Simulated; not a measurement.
# BN on SnS2: bands of a van der Waals stack, part 2 of 4

On which sheet do the band edges of BN on SnS2 lie? Spin–orbit coupling is left out of the bands unless a step names it.

DFT, PBE, plane-wave PAW, default files, scalar-relativistic.

So far, gap on the k-mesh (eV): step 2 (relaxation) 0.726.

### 3. Unfolding onto the small cell

The supercell folds the bands of 9 small cells together. Projecting each state on the small cell's wave vectors undoes that and gives the initial-state part of what angle-resolved photoemission maps, without matrix elements.

input.yaml reads:

```yaml
crystal:
  lattice:
    - [7.428406258, 0.0, 0.0]
    - [-3.714203129, 6.4331885291, 0.0]
    - [0.0, 0.0, 20.272064295]
  atoms:
    - { symbol: "N", position: [0.2777414677, 0.8888624806, 0.6535262063] }
    - { symbol: "N", position: [0.2777578769, 0.5555157539, 0.656458526] }
    - { symbol: "N", position: [0.611121013, 0.8888624806, 0.6535262063] }
    - { symbol: "N", position: [0.2777578738, 0.2222256336, 0.6564585165] }
    - { symbol: "N", position: [0.6110411357, 0.5555123311, 0.6543473145] }
    - { symbol: "N", position: [0.9444712064, 0.8889424128, 0.6543471497] }
    - { symbol: "N", position: [0.6111210067, 0.2222420134, 0.6535264008] }
    - { symbol: "N", position: [0.9444711953, 0.5555123311, 0.6543473145] }
    - { symbol: "N", position: [0.9444677598, 0.2222256336, 0.6564585165] }
    - { symbol: B, position: [0.1666855202, 0.6665900426, 0.6546942172] }
    - { symbol: B, position: [0.166660949, 0.3333218981, 0.6567993092] }
    - { symbol: B, position: [0.4999045224, 0.6665900426, 0.6546942172] }
    - { symbol: B, position: [0.1666855371, 1.0000783477, 0.6546941604] }
    - { symbol: B, position: [0.4999045264, 0.3332973295, 0.6546942945] }
    - { symbol: B, position: [0.8333276331, 0.6666552661, 0.6538513722] }
    - { symbol: B, position: [0.4999942809, 0.9999885618, 0.6533953692] }
    - { symbol: B, position: [0.8333928031, 0.3332973295, 0.6546942945] }
    - { symbol: B, position: [0.8333928106, 1.0000783477, 0.6546941604] }
    - { symbol: S, position: [0.3336441384, 0.1663562997, 0.4896087484] }
    - { symbol: S, position: [0.333643983, 0.6672879659, 0.4896088065] }
    - { symbol: S, position: [0.8327121613, 0.1663562997, 0.4896087484] }
    - { symbol: S, position: [0.8333333114, 0.6666666228, 0.4895254036] }
    - { symbol: Sn, position: [0.166666759, 0.333333518, 0.4175877895] }
    - { symbol: Sn, position: [0.1667738307, 0.833387021, 0.4172705605] }
    - { symbol: Sn, position: [0.6666132017, 0.3332264034, 0.4172704787] }
    - { symbol: Sn, position: [0.6666131902, 0.833387021, 0.4172705605] }
    - { symbol: S, position: [0.0001613764, 0.0003227529, 0.345087631] }
    - { symbol: S, position: [0.0001615654, 0.4998389689, 0.345087616] }
    - { symbol: S, position: [0.4999999908, -1.83e-08, 0.3448506947] }
    - { symbol: S, position: [0.4996774035, 0.4998389689, 0.345087616] }
kpoints:
  mp_grid: { grid: [6, 6, 1] }
scf:
  occupations: { method: fermi_dirac, width: 0.02 }
  n_extra_bands: 25
hamiltonian:
  xc: pbe
  pseudopotentials: { kind: paw }
output:
  forces: true
  write_potential: true
  volumetric_format: []
  dos:
    projected:
      site_lists:
        upper: [0, 1, 2, 3, 4, 5, 6, 7, 8, 9, 10, 11, 12, 13, 14, 15, 16, 17]
        lower: [18, 19, 20, 21, 22, 23, 24, 25, 26, 27, 28, 29]
    de: 0.05
    e_range: [-30, 12]
    method: { smearing: { sigma: 0.12, scheme: gaussian } }
  eigenstates:
    kpoints:
      - [0.0, 0.0, 0.0]
      - [-0.125, 0.0625, 0.0]
      - [-0.25, 0.125, 0.0]
      - [-0.375, 0.1875, 0.0]
      - [-0.5, 0.25, 0.0]
      - [0.375, 0.3125, 0.0]
      # [... 29 more points ...]
      - [-0.125, -0.125, 0.0]
      - [-0.0625, -0.0625, 0.0]
    e_range: [-6.0, 4.0]
    unfold:
      supercell_matrix: [[3, 3, 0], [-3, 0, 0], [0, 0, 1]]
      layers: { axis: 3, edges: [0.009705, 0.572149, 0.9921] }
efield:
  axis: 3
  dipole_correction: true
```

Run with:

```
$ dft run input.yaml --threads 4 --pin off --max-ram 14336MiB --backend cpu --events-out ev --progress --plain --runs-dir out
```

Numbers of over 12 decimals in the logs are rounded to 6 here.

Log:

```text
Warning: the atoms were moved onto the symmetric positions of the space group found under crystal.symmetry.tolerance 1.0e-5 (fractional; no operation is sought that the atoms, as they stand in a round, miss by more than twice it, and no atom is moved by as much as it), and the run uses the moved positions. Before a round's move an operation carried an atom to 7.82e-5 Å from where it should land, the largest such dist [...]
[...]
Crystal: 30 atoms, lattice volume = 968.768 Å³
Basis set: ecut = 420 eV, 18895 PW (Γ), exchange–correlation on 100×100×288 points (8 copies of the dense FFT grid, shifted against one another)
Bands: 113, of which v1, the nominal top of the filled ones, is band 88 counted from 1 (87 counted from 0)
Symmetry: 6 space group operations
[...]
k-points: 7 of 36 (time reversal used)
[...]
SCF iter   1: F=—  HF=-36199.440673 eV  |F-HF|=—  |Δ(HF+E_count)|=         —  Δρ=2.10e-3  dr2=2.10e-1  ethr=1.77e-3  p=0.216 e·Å  D=4.03e-2 V/Å  ΔV_dip=-0.82 eV  dr2_dipole=6.26e-4  V_vac-E_F(+/−)=4.89/5.69 eV  ⟨swp⟩=8.3  Hψ=4043  notcnv=0  defer=65
[...]
SCF iter   9: F=-36199.377670 eV  HF=-36199.377670 eV  |F-HF|=4.53e-8  |Δ(HF+E_count)|=   3.11e-7  Δρ=1.76e-6  dr2=2.40e-8  ethr=5.68e-11  p=0.055 e·Å  D=1.02e-2 V/Å  ΔV_dip=-0.21 eV  dr2_dipole=5.08e-10  V_vac-E_F(+/−)=5.43/5.63 eV  ⟨swp⟩=24.6  Hψ=8065  notcnv=0
SCF 1 converged in 9 iterations: F = -36199.377670 eV  dr2 = 2.40e-8
[...]
NSCF: frozen V_eff on 37 k-points
efield: sawtooth ramp at fractional position 0.9508 (kept from the solve that this one continues, or follows in the run), width 0.1000; the density the first Hamiltonian is built on has a dipole p = 0.055 e·Å; the dipole correction subtracts the counter field D = 1.02e-2 V/Å, which shifts the + side's vacuum level by -0.21 eV against the − side's; the planar-averaged density in the ramp window peaks in size at 5.7e-7 e/Å³
[...]
SCF converged after 9 iterations
Free energy (F): -36199.377670 eV
[...]
Internal energy: -36199.377670 eV  (E = F + TS)
E sigma→0 (E₀):  -36199.377670 eV
Fermi energy:    -0.086917 eV
Dipole field:    D = 0.010217 V/Å  (p = 0.054697 e·Å, saw-weighted, corrected)
Work function:   Φ+ = 5.4264 eV   Φ− = 5.6335 eV
[...]
--- Forces (eV/Å), atoms counted from 1 ---
  atom   1  N      0.00165093     0.00095317     0.02932711
  atom   2  N      0.00000000    -0.00004954     0.03170606
  atom   3  N     -0.00165093     0.00095317     0.02932711
  atom   4  N     -0.00004290     0.00002477     0.03170606
  atom   5  N      0.00034942     0.00020174     0.03080697
  atom   6  N      0.00000000    -0.00040347     0.03080697
  atom   7  N      0.00000000    -0.00190634     0.02932711
  atom   8  N     -0.00034942     0.00020174     0.03080697
  atom   9  N      0.00004290     0.00002477     0.03170606
  atom  10  B     -0.00003905     0.00043952     0.04019088
  atom  11  B     -0.00000000    -0.00000000     0.04410403
  atom  12  B      0.00003905     0.00043952     0.04019088
  atom  13  B      0.00036111    -0.00025358     0.04019088
  atom  14  B      0.00040016    -0.00018594     0.04019088
  atom  15  B     -0.00000000    -0.00000000     0.03584927
  atom  16  B     -0.00000000    -0.00000000     0.04120179
  atom  17  B     -0.00040016    -0.00018594     0.04019088
  atom  18  B     -0.00036111    -0.00025358     0.04019088
  atom  19  S     -0.00228384     0.00131857    -0.01882538
  atom  20  S      0.00000000    -0.00263715    -0.01882538
  atom  21  S      0.00228384     0.00131857    -0.01882538
  atom  22  S      0.00000000     0.00000000    -0.02282526
  atom  23  Sn    -0.00000000     0.00000000    -0.05344629
  atom  24  Sn    -0.00229122    -0.00132284    -0.05453413
  atom  25  Sn    -0.00000000     0.00264568    -0.05453413
  atom  26  Sn     0.00229122    -0.00132284    -0.05453413
  atom  27  S     -0.00000000    -0.00010202    -0.08601147
  atom  28  S     -0.00008835     0.00005101    -0.08601147
  atom  29  S     -0.00000000    -0.00000000    -0.08334584
  atom  30  S      0.00008835     0.00005101    -0.08601147
  max |Σ_I F_I| component: 9.04e-5 eV/Å
--- Band table (eV; the first three rows and the last of 7) ---
  k-point 0: bands = [... 84 lower, -1.4503, -1.4503, -0.4465, -0.4465, 0.2766, 0.2833, 0.2833, 0.9876, ... 21 higher]
  k-point 1: bands = [... 84 lower, -1.5342, -1.3709, -0.5995, -0.5989, 0.4064, 0.5662, 0.5699, 1.2806, ... 21 higher]
  k-point 2: bands = [... 84 lower, -1.4697, -1.3363, -0.9922, -0.9921, 0.7534, 1.1156, 1.1185, 1.5164, ... 21 higher]
  k-point 6: bands = [... 84 lower, -1.5478, -1.2033, -1.1928, -1.1649, 1.3899, 1.4895, 1.5020, 1.5118, ... 21 higher]
```

Run time: 4.4 min. Hardware: 4 threads of Arm Neoverse V1, shared host; peak memory 4.4 GiB; 18 min of CPU time.

Numbers from this step:

```yaml
free_energy: -36199.3777 eV
fermi_energy: -0.08692 eV
symmetry_operations: 6
gap_on_the_k_mesh: 0.7231 eV
zero_of_energy: valence-band maximum
share_of_occupied_states_in_no_projected_shell: 0.0056 of the occupied states in the window
upper_vacuum_level_less_the_lowest_empty_level_kohn_sham_affinity: 5.063 eV
ionisation_potential_lower_face: 5.993 eV
```

A(k,E), total over k along the path and E. Zero: valence-band maximum.

Values in eV⁻¹, 12 rows by 16 columns, each cell a mean:
```
0.12 0.42 0.52 0.32 0.27 0.21 0.20 0.21 0.25 0.24 0.13 0.23 0.63 0.57 0.34 0.12
0.38 0.44 0.10 0.09 0.06 0.16 0.26 0.23 0.12 0.20 0.23 0.36 0.25 0.12 0.31 0.37
0.61 0.16 0.06 0.05 0.04 0.07 0.21 0.14 0.05 0.09 0.29 0.19 0.09 0.08 0.16 0.59
1.11 0.38 0.09 0.08 0.07 0.09 0.13 0.11 0.07 0.07 0.11 0.11 0.14 0.21 0.68 1.14
0.79 1.01 0.36 0.39 0.28 0.27 0.46 0.35 0.22 0.23 0.39 0.38 0.87 1.15 1.03 0.77
1.45 1.49 1.18 0.69 0.68 1.29 2.60 2.16 0.87 0.72 1.07 1.38 1.02 1.02 1.35 1.47
0.33 0.44 1.10 0.53 0.62 1.63 0.83 1.32 1.31 0.45 0.53 1.17 0.61 0.88 0.47 0.33
0.54 0.48 0.66 0.60 0.96 0.99 0.24 0.42 1.24 1.25 1.02 0.84 0.70 0.38 0.55 0.56
1.28 0.81 0.40 1.13 1.33 0.48 0.15 0.19 0.77 1.09 1.36 0.46 0.57 0.60 1.06 1.31
0.28 0.61 0.62 1.45 1.30 0.19 0.08 0.11 0.67 1.04 0.95 1.04 1.35 1.02 0.44 0.24
0.09 0.28 0.87 1.18 1.33 0.35 0.16 0.20 0.67 1.25 0.28 0.81 1.15 0.91 0.27 0.09
0.09 0.08 0.72 0.63 0.47 0.97 0.93 0.96 0.79 0.76 0.52 0.42 0.22 0.66 0.20 0.09
```
Columns: k along the path (Å⁻¹) from 0 to 4.00; rows upwards: E (eV) from -5.34 to 2.08.

A(k,E), top over k along the path and E. Zero: valence-band maximum.

Values in eV⁻¹, 12 rows by 16 columns, each cell a mean:
```
0.02 0.01 0.01 0.01 0.01 0.02 0.03 0.02 0.01 0.01 0.01 0.01 0.02 0.02 0.01 0.02
0.04 0.02 0.01 0.01 0.01 0.02 0.03 0.02 0.01 0.01 0.01 0.02 0.02 0.02 0.03 0.04
0.18 0.05 0.01 0.01 0.01 0.02 0.04 0.03 0.02 0.01 0.01 0.02 0.03 0.04 0.08 0.19
0.96 0.28 0.02 0.01 0.02 0.04 0.08 0.06 0.03 0.02 0.02 0.04 0.09 0.15 0.59 0.98
0.22 0.64 0.08 0.03 0.04 0.10 0.33 0.21 0.06 0.03 0.03 0.16 0.71 0.92 0.65 0.18
0.05 0.40 0.29 0.06 0.08 0.61 1.93 1.46 0.24 0.06 0.08 0.57 0.55 0.30 0.11 0.05
0.02 0.07 0.55 0.09 0.25 1.34 0.54 1.00 0.98 0.14 0.22 0.55 0.09 0.07 0.03 0.02
0.01 0.03 0.43 0.31 0.78 0.70 0.11 0.24 0.89 0.73 0.61 0.18 0.05 0.04 0.02 0.01
0.01 0.02 0.13 0.88 0.94 0.25 0.05 0.07 0.54 0.84 1.04 0.15 0.08 0.04 0.02 0.01
0.01 0.01 0.08 1.02 0.86 0.09 0.05 0.06 0.43 0.86 0.86 0.85 0.49 0.12 0.02 0.01
0.00 0.01 0.28 0.70 1.10 0.23 0.09 0.12 0.51 0.93 0.13 0.43 0.80 0.61 0.03 0.00
0.00 0.00 0.62 0.51 0.42 0.85 0.62 0.73 0.71 0.57 0.05 0.07 0.10 0.58 0.12 0.00
```
Columns: k along the path (Å⁻¹) from 0 to 4.00; rows upwards: E (eV) from -5.34 to 2.08.

A(k,E), bottom over k along the path and E. Zero: valence-band maximum.

Ten even steps from '_' (0.03 eV⁻¹) to '@' (1.96 eV⁻¹), each cell a mean:
```
______::--::........____________....________..::----::______
____::--........__..____....__......________::--::..::..____
__..--..________________..________________..::..______::..__
::--..________________......________........____________::::
::..__________________________________....______________..::
____________________________________________________________
____________________________________________________________
..________________________________________________________..
--::::......::......________________..::....______....::::--
@@%%++======--------::::..::::::::::--++++--::..::--==**%%@@
==++++++====::::::::--========----------++==--::::==****++==
......::--::::::::......................::--::..::==--::....
........::::........__..____..............::::::====::......
::::::::......____....________..::::::....----==::..::::::::
++----..____....__....______......::::::::----::......--==++
%%**++::..__......::__________..__..........--....::==**##%%
::------......::::..__________....__________..--======----::
__..--::--..::::::______________..__________..++++==::....__
____..------::::..______________....________::..::::::______
______..::--::..__________________....____::::........______
______________________......______..::::--::..______________
______________________......__________....__________________
```
Columns: k along the path (Å⁻¹) from 0 to 4.00; rows upwards: E (eV) from -5.34 to 2.08.

Peaks of A(k,E) at the labelled points: for each region the eleven nearest the zero at most, each over 6 % of that point's highest, and the highest may be left out; weight and spread sum the levels within three half widths or 0.3 eV, so near peaks share levels. Peaks of the spectral function:

```tsv
point	weight on	E (eV)	A (1/eV)	weight near the peak	rms spread of levels (eV)
K	total	-3.08	2.169	1.347	0.038
K	total	-1.12	2.392	1.578	0.077
K	total	0	1.723	0.99	0
K	total	0.72	0.958	0.503	0.003
K	top	0	1.562	0.981	0
K	bottom	-3.08	2.157	1.341	0.028
K	bottom	-1.12	2.329	1.568	0.077
K	bottom	0.72	0.845	0.502	0.003
Γ	total	-5.22	1.449	0.962	0.069
Γ	total	-1.3	3.815	2.736	0.095
Γ	total	0.74	0.382	0.193	0.003
Γ	total	1.44	0.453	0.25	0
Γ	top	-5.24	0.984	0.615	0.002
Γ	top	-1.3	3.195	2.02	0.024
Γ	bottom	-5.2	0.467	0.347	0.101
Γ	bottom	-3.02	0.143	0.119	0.272
Γ	bottom	-2.46	0.138	0.097	0.264
Γ	bottom	-1.5	0.989	0.716	0.137
Γ	bottom	0.74	0.348	0.192	0.003
Γ	bottom	1.44	0.403	0.23	0
M	total	-4.18	1.952	2.13	0.272
M	total	-3.76	1.866	1.996	0.225
M	total	-2.44	1.284	0.73	0.007
M	total	-0.92	1.722	1.371	0.187
M	total	1.68	1.027	0.692	0.071
M	top	-4.18	1.591	1	0.023
M	top	-0.92	1.478	0.987	0.112
M	bottom	-4.56	0.297	0.184	0.275
M	bottom	-3.76	1.573	0.995	0.07
M	bottom	-2.44	1.23	0.727	0.003
M	bottom	-1.34	0.603	0.476	0.231
M	bottom	1.68	1.001	0.682	0.071
```

The DOS has structure finer than the step of the table below, so its rows give means over 1 eV, whole bins alone (the curve runs from -23.5 to 5.88 eV). Peaks (eV: height): total -21.5: 147, -11.8: 22.6, -1.1: 32.8, 5.5: 29.2; N 2p -4.6: 7.28, -3.9: 8.60, -3.2: 7.33, -2.6: 6.89; S 3p -4.6: 5.83, -2.7: 9.07, -1.1: 25.5, 1.8: 6.52; B 2p -14.7: 4.20, -3.9: 3.80, -3.2: 3.21, 4.9: 7.88; S 3s -11.8: 19.7.

Table of DOS by E, zero at the valence-band maximum; means over each step; 7 of 10 lines; values in states/eV/cell:

```tsv
E (eV)	total	N 2p	S 3p	B 2p	S 3s	Sn 5p	Sn 5s
-23	0	0	0	0	0	0	0
-22	27.9	0	0.0818	1.5e-4	0.0666	0.00888	0.00122
-21	12.1	0	0.0220	3.2e-5	0.00898	0.00290	3.2e-4
-20	0	0	0	0	0	0	0
-19	0	0	0	0	0	0	0
-18	1.23	0.0170	1.1e-4	0.0866	4.4e-5	5.9e-5	0
-17	3.54	0.142	4.4e-5	0.717	4.6e-5	3.7e-5	5.5e-6
-16	4.10	0.204	2.8e-5	1.22	4.2e-5	2.3e-5	0
-15	6.72	0.166	6.8e-5	2.42	1.8e-4	4.7e-5	1.2e-5
-14	4.19	0.0190	0.0804	0.951	1.05	0.168	0.464
-13	3.72	4.5e-4	0.131	0.00521	2.39	0.722	0.451
-12	10.5	0.00193	0.0830	0.0169	8.63	1.46	0.189
-11	0.0191	0	9.9e-5	2.6e-5	0.0168	0.00157	2.7e-4
-10	0	0	0	0	0	0	0
-9	2.94	1.99	7.1e-4	0.333	1.5e-4	1.0e-4	2.3e-4
-8	6.51	3.46	0.409	1.03	0.0536	8.3e-4	0.639
-7	7.69	2.35	1.49	0.512	0.489	0.0182	2.07
-6	7.31	3.08	0.968	0.935	0.635	0.00582	0.915
-5	11.9	4.98	2.44	2.25	0.263	1.19	0.0697
-4	14.6	5.88	3.78	2.75	0.254	1.49	0.0305
-3	16.7	4.83	7.13	2.03	0.312	1.98	0.0628
-2	13.3	4.43	6.39	1.51	0.0980	0.653	0.0357
-1	19.5	4.82	13.2	0.936	0.0547	0.145	0.0171
0	1.56	1.43	0.0332	0.0858	7.1e-4	0.00111	0.00177
1	2.70	0.0108	1.49	0.00314	0.0260	0.0595	0.948
2	5.29	0.0143	3.03	0.00818	0.0654	0.123	1.86
3	0.392	9.8e-5	0.0240	2.4e-4	0.0795	0.247	1.5e-5
4	5.16	0.0136	0.885	0.0474	0.585	3.06	0.0209
5	16.9	0.613	2.48	4.54	0.458	5.50	0.0111
```

Simulated valence spectra by photon energy, shown to 13 eV, since a deeper line would dwarf them at some energies; the 100 % can be that line's tail at the edge; this run's widths, added to any smearing of the DOS itself: Gaussian 0.3 eV, Lorentzian 0.1 eV plus 0.08 an eV of depth. The intensity by binding energy, zero at the valence-band maximum; values in % of the maximum within 13 eV:

```tsv
binding energy (eV)	21.2 eV	100 eV	600 eV	1486.7 eV	5414.7 eV
-1	2.10	2.31	2.34	2.61	1.42
0	19.6	19.7	6.32	5.02	2.26
1	92.0	91.8	81.2	64.0	21.5
2	73.4	68.8	39.9	33.8	16.9
3	76.5	71.0	49.1	47.4	31.0
4	89.0	81.4	38.5	36.8	25.6
5	67.8	64.4	29.7	30.0	23.4
6	41.4	45.1	26.5	32.3	34.7
7	34.8	40.7	28.4	37.4	46.1
8	39.3	43.4	19.9	22.1	22.3
9	23.0	26.6	12.7	13.9	10.3
10	4.82	7.96	11.0	15.6	12.8
11	-	8.53	22.8	36.1	33.6
12	-	17.6	60.0	99.8	99.8
```

Maxima picked by a test of local sharpness, so broad peaks and shoulders can be missing; peaks within 0.45 eV of a curve's cut are left out. Valence peaks, by row:

```tsv
photon energy (eV)	binding energy (eV)	height (% of the maximum within 13 eV)	main shell	its share (%)
21.2	8.19	40.64	N 2p	80.41
21.2	3.99	89.24	N 2p	69.46
21.2	3.24	80.49	N 2p	64.34
21.2	2.69	79.25	N 2p	63.62
21.2	1.19	100	N 2p	52.17
100	21.54	56.85	Sn 4d	96.9
100	14.89	47.07	N 2s	80.69
100	12.04	17.63	S 3s	65.66
100	8.19	44.44	N 2p	74.26
100	3.99	81.64	N 2p	76.64
100	3.24	73.94	N 2p	70.7
100	2.69	73.68	N 2p	69.08
100	1.19	100	N 2p	52.66
600	21.54	535.8	Sn 4d	99.64
600	14.79	53.44	N 2s	67.71
600	11.99	60.17	S 3s	77.93
600	7.24	29.31	Sn 5s	25.82
600	4.54	38.31	S 3p	45.19
600	2.79	50.34	S 3p	64.93
600	1.19	100	S 3p	86.63
1487	21.54	752.3	Sn 4d	99.71
1487	14.64	56.82	N 2s	54.21
1487	11.99	100	S 3s	80.51
1487	7.29	39.21	Sn 5s	45.81
1487	4.59	37.99	S 3p	35.12
1487	2.84	47.93	S 3p	52.8
1487	1.24	79.79	S 3p	84.3
5415	21.54	313.8	Sn 4d	99.49
5415	11.99	100	S 3s	83.63
5415	7.29	49.94	Sn 5s	74.22
5415	4.64	27.88	Sn 5p	45.68
5415	2.99	31	Sn 5p	47.84
5415	1.24	27.67	S 3p	70.22
```

From the valence-band maximum. The planar mean, electrostatic potential by z:

```tsv
z (Å)	planar mean, electrostatic potential (eV)
0.0	5.89
0.5	5.94
1.0	5.99
1.5	5.99
2.0	5.99
2.5	5.99
3.0	5.99
3.5	5.99
4.0	5.99
4.5	5.98
5.0	5.91
5.5	5.62
6.0	4.21
6.5	-1.29
7.0	-4.85
7.5	-5.36
8.0	-3.84
8.5	-1.53
9.0	-4.31
9.5	-5.45
10.0	-4.62
10.5	-0.254
11.0	4.51
11.5	5.41
12.0	4.86
12.5	0.917
13.0	-17.7
13.5	-19.5
14.0	-0.0784
14.5	4.76
15.0	5.60
15.5	5.75
16.0	5.78
16.5	5.78
17.0	5.79
17.5	5.79
18.0	5.79
18.5	5.79
19.0	5.79
19.5	5.81
20.0	5.86
```

[end of part 2 of 4]

[Logs are printed without paths, hosts, clocks, repeated set-up lines and the standing remarks that a program may print on its own settings, such as how far it seeks lower states.]

[Hosts, paths, dates, database ids (printed as entryN), source tags and the programs' standing remarks are cut or masked in the printed files.]

[Maps of the electrostatic potential energy from the program leave out the sawtooth potential of an applied field or a dipole correction, so their vacuum need not be flat; work functions include it.]
